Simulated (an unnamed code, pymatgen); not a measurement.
**From a powder pattern to the unit cell**

A single-phase powder gives the lines below with neutrons of λ = 1.5402 Å. Its formula is ZnBi2. Its calculated density is 8.69 g/cm³.

Calculated pattern (pymatgen): kinematic powder neutron diffraction, constant wavelength, bound coherent scattering lengths of natural elements, Lorentz factor 1/(sin² θ cos θ), nuclear scattering alone, isotropic B of 0.63 Å² (Bi) and 0.76 Å² (Zn). Listed are all lines between 5° and 55°.

| 2θ (°) | d (Å) | I |
| --- | --- | --- |
| 14.372 | 6.1565 | 4.5 |
| 20.379 | 4.3533 | 8.7 |
| 20.862 | 4.2536 | 11.8 |
| 28.976 | 3.0782 | 17.7 |
| 29.325 | 3.0424 | 100.0 |
| 32.485 | 2.7533 | 1.6 |
| 35.975 | 2.4937 | 2.7 |
| 39.730 | 2.2663 | 5.5 |
| 41.440 | 2.1766 | 35.2 |
| 41.696 | 2.1639 | 44.3 |
| 42.458 | 2.1268 | 42.0 |
| 44.081 | 2.0522 | 4.2 |
| 46.602 | 1.9469 | 6.0 |
| 46.836 | 1.9377 | 11.3 |
| 49.917 | 1.8250 | 13.2 |
| 53.617 | 1.7075 | 5.3 |

**Task.** Index the lines, give the cell and say what the absences tell of the space group.

The lines index on tetragonal axes, where 1/d² = (h² + k²)/a² + l²/c². Least squares over the listed lines gives 1/a² = 0.013192 and 1/c² = 0.042079 Å⁻².

| 2θ (°) | 1/d² obs | hkl | 1/d² calc |
| --- | --- | --- | --- |
| 14.372 | 0.02638 | 110 | 0.02638 |
| 20.379 | 0.05277 | 200 | 0.05277 |
| 20.862 | 0.05527 | 101 | 0.05527 |
| 28.976 | 0.10554 | 220 | 0.10553 |
| 29.325 | 0.10804 | 211 | 0.10804 |
| 32.485 | 0.13192 | 310 | 0.13192 |
| 35.975 | 0.16080 | 301 | 0.16080 |
| 39.730 | 0.19470 | 112 | 0.19470 |
| 41.440 | 0.21107 | 400 | 0.21107 |
| 41.696 | 0.21357 | 321 | 0.21357 |
| 42.458 | 0.22108 | 202 | 0.22108 |
| 44.081 | 0.23745 | 330 | 0.23745 |
| 46.602 | 0.26384 | 420 | 0.26384 |
| 46.836 | 0.26634 | 411 | 0.26634 |
| 49.917 | 0.30023 | 312 | 0.30023 |
| 53.617 | 0.34299 | 510 | 0.34299 |

Cell: a = 8.7066 Å, c = 4.8749 Å; volume 369.5 Å³.

All indices obey h+k+l=2n, so the lattice is body-centred (I). Further conditions: 00l: l=4n (conditions on zones mark glide planes, those on rows screw axes). Absences alone leave I4_1 and I4_122; intensities must choose among them.

Z = ρV/(1.6605 M) = 8.69 × 369.5/(1.6605 × 483.37) = 4.00, so Z = 4.

The pattern was computed from this structure, ZnBi₂, I4_122 (no. 98):

```csv
site,atom,x,y,z
8f,Bi,3/4,0.5250,7/8
4a,Zn,0,0,0
```

The structure is made up (other elements in a known structure type) and was relaxed with DFT (r2SCAN) in that symmetry; it need not be stable.

What the underlying runs cost (ZnBi2), all on 4 threads of AMD EPYC 7B13 (Zen 3), shared host:

| program | run | level | atoms | k-mesh | cutoff | wall time |
| --- | --- | --- | --- | --- | --- | --- |
| pymatgen | neutron powder pattern | – | – | – | – | 1.5 s |
| unnamed code | cell relaxation | r2SCAN | 6 | 6×6×6 | 500 eV | 69 s |

[Logs are printed without paths, hosts, clocks, repeated set-up lines and the standing remarks that a program may print on its own settings, such as how far it seeks lower states.]

[A formula made up here can match a known compound.]
